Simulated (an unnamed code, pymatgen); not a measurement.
# What does BeB₂Mo₂ look like in a diffractometer?

```cif
data_sample
_cell_length_a 3.14597
_cell_length_b 4.52662
_cell_length_c 6.78781
_cell_angle_alpha 90.0000
_cell_angle_beta 90.0000
_cell_angle_gamma 90.0000
_space_group_name_H-M_alt 'Immm'
_space_group_IT_number 71
loop_
_space_group_symop_operation_xyz
  'x,y,z'
  '-x,-y,-z'
  '-x,-y,z'
  'x,y,-z'
  'x,-y,-z'
  '-x,y,z'
  '-x,y,-z'
  'x,-y,z'
  'x+1/2,y+1/2,z+1/2'
  '-x+1/2,-y+1/2,-z+1/2'
  '-x+1/2,-y+1/2,z+1/2'
  'x+1/2,y+1/2,-z+1/2'
  'x+1/2,-y+1/2,-z+1/2'
  '-x+1/2,y+1/2,z+1/2'
  '-x+1/2,y+1/2,-z+1/2'
  'x+1/2,-y+1/2,z+1/2'
loop_
_atom_site_label
_atom_site_type_symbol
_atom_site_fract_x
_atom_site_fract_y
_atom_site_fract_z
_atom_site_occupancy
  Mo1 Mo 0.000000 0.500000 0.79362 1
  B1 B 0.500000 0.29253 0.000000 1
  Be1 Be 0.000000 0.000000 0.000000 1
```

The structure is made up (other elements in a known structure type) and was relaxed with DFT (PBEsol) in that symmetry; it need not be stable.

Q: Which lines appear with Co Kα (mean) X-rays, λ = 1.79026 Å between 0° and 85°, and how strong are they (lines of intensity 0.1 or more; no thermal factor)?

```csv
2θ (°),d (Å),I,hkl
27.500,3.7660,21.2,011
30.585,3.3939,62.9,002
36.553,2.8543,7.0,101
40.547,2.5833,100.0,110
46.594,2.2633,34.7,020
51.629,2.0556,89.7,112
52.500,2.0239,28.9,013
56.767,1.8830,32.4,022
58.328,1.8369,22.8,103
60.629,1.7734,8.8,121
63.672,1.6970,4.5,004
69.370,1.5730,13.7,200
74.850,1.4729,0.7,031
76.152,1.4515,2.4,211
77.690,1.4272,9.6,202
77.748,1.4263,13.9,123
78.265,1.4183,5.5,114
82.287,1.3605,15.2,130
82.492,1.3577,2.7,024
```

The strongest lines are 110 at 40.55°, 112 at 51.63° and 002 at 30.59°. These are simulated lines (pymatgen; kinematic powder X-ray diffraction, neutral independent atoms without anomalous dispersion, Lorentz-polarisation factor of an unpolarised beam without monochromator).

Intensity goes as |F|² × multiplicity × Lorentz-polarisation factor, with F = Σ f exp(−B s²) × Σ exp 2πi(hx + ky + lz) over the elements, s = sin θ/λ (f in electrons):

| hkl | s (Å⁻¹) | Mo: f·T × phase sum | B: f·T × phase sum | Be: f·T × phase sum | abs F | m | LP | I |
| --- | --- | --- | --- | --- | --- | --- | --- | --- |
| 110 | 0.194 | 33.56 × (-4.00) | 2.77 × (1.06) | 2.10 × (2.00) | 127.1 | 4 | 14.0 | 100.0 |
| 103 | 0.272 | 29.56 × (-2.93) | 2.11 × (-4.00) | 1.75 × (2.00) | 91.6 | 4 | 6.2 | 22.8 |
| 004 | 0.295 | 28.55 × (1.83) | 1.99 × (4.00) | 1.69 × (2.00) | 63.5 | 2 | 5.1 | 4.5 |

For 110, |F| is 85 % of what all atoms in phase would give; for 004 it is 51 %.

Q: Which lines appear with neutrons of λ = 1.494 Å (absorption by B left out) between 10° and 85°, and how strong are they (the 25 strongest lines; isotropic B of 0.89 Å² (Mo), 1.8 Å² (B) and 1.46 Å² (Be))?

```
2θ (°)   d (Å)      I  hkl
25.430  3.3939    6.5  002
33.615  2.5833    1.6  110
38.543  2.2633    9.8  020
42.618  2.0556  100.0  112
43.320  2.0239   22.4  013
46.745  1.8830   14.0  022
47.992  1.8369   12.8  103
49.823  1.7734   60.2  121
52.233  1.6970   19.6  004
56.705  1.5730   28.5  200
60.949  1.4729    5.9  031
63.124  1.4272    1.4  202
63.168  1.4263    3.1  123
63.563  1.4183    1.3  114
66.606  1.3605    7.6  130
70.124  1.3003    3.0  015
70.665  1.2917    6.5  220
72.533  1.2628   11.2  132
73.034  1.2553   21.4  033
73.639  1.2465    4.7  105
73.949  1.2420   16.0  213
76.455  1.2072   10.6  222
80.712  1.1536   15.9  204
82.614  1.1317    9.6  040
82.646  1.1313    4.5  006
```

The strongest lines are 112 at 42.62°, 121 at 49.82° and 200 at 56.70°. These are simulated lines (pymatgen; kinematic powder neutron diffraction, constant wavelength, bound coherent scattering lengths of natural elements, Lorentz factor 1/(sin² θ cos θ), nuclear scattering alone).

Intensity goes as |F|² × multiplicity × Lorentz factor, with F = Σ b exp(−B s²) × Σ exp 2πi(hx + ky + lz) over the elements, s = sin θ/λ (b in fm):

| hkl | s (Å⁻¹) | Mo: b·T × phase sum | B: b·T × phase sum | Be: b·T × phase sum | abs F | m | L | I |
| --- | --- | --- | --- | --- | --- | --- | --- | --- |
| 112 | 0.243 | 6.37 × (3.41) | 4.76 × (1.06) | 7.15 × (2.00) | 41.1 | 8 | 8.1 | 100.0 |
| 031 | 0.339 | 6.06 × (-1.08) | 4.31 × (2.87) | 6.58 × (2.00) | 19.0 | 4 | 4.5 | 5.9 |
| 114 | 0.353 | 6.01 × (-1.83) | 4.24 × (1.06) | 6.50 × (2.00) | 6.5 | 8 | 4.2 | 1.3 |

For 112, |F| is 70 % of what all atoms in phase would give; for 114 it is 12 %.

Scattering powers: Mo Z = 42, b = 6.715 fm, B Z = 5, b = 5.3 fm and Be Z = 4, b = 7.79 fm.

Among the lines of one family that both lists hold, without thermal factors and against the in-phase sum, |F| of 121 gains most on going from X-rays to neutrons (I = 8.8 with X-rays, 60.2 with neutrons) and that of 110 loses most (100.0 and 1.6); the two scales and wavelengths differ, so compare d, not 2θ.

Natural B absorbs thermal neutrons strongly, which the calculation leaves out; a real measurement needs a thin or isotope-enriched sample.

What the underlying runs cost (BeB2Mo2), all on 4 threads of Intel Xeon Platinum 8375C at 2.90GHz (Ice Lake), shared host:

| program | run | level | atoms | k-mesh | cutoff | wall time |
| --- | --- | --- | --- | --- | --- | --- |
| pymatgen | X-ray powder pattern | – | – | – | – | 1.1 s |
| pymatgen | neutron powder pattern | – | – | – | – | 1.1 s |
| unnamed code | cell relaxation | PBEsol | 5 | 10×10×10 | 420 eV | 13 s |

[Logs are printed without paths, hosts, clocks, repeated set-up lines and the standing remarks that a program may print on its own settings, such as how far it seeks lower states.]

[A formula made up here can match a known compound.]
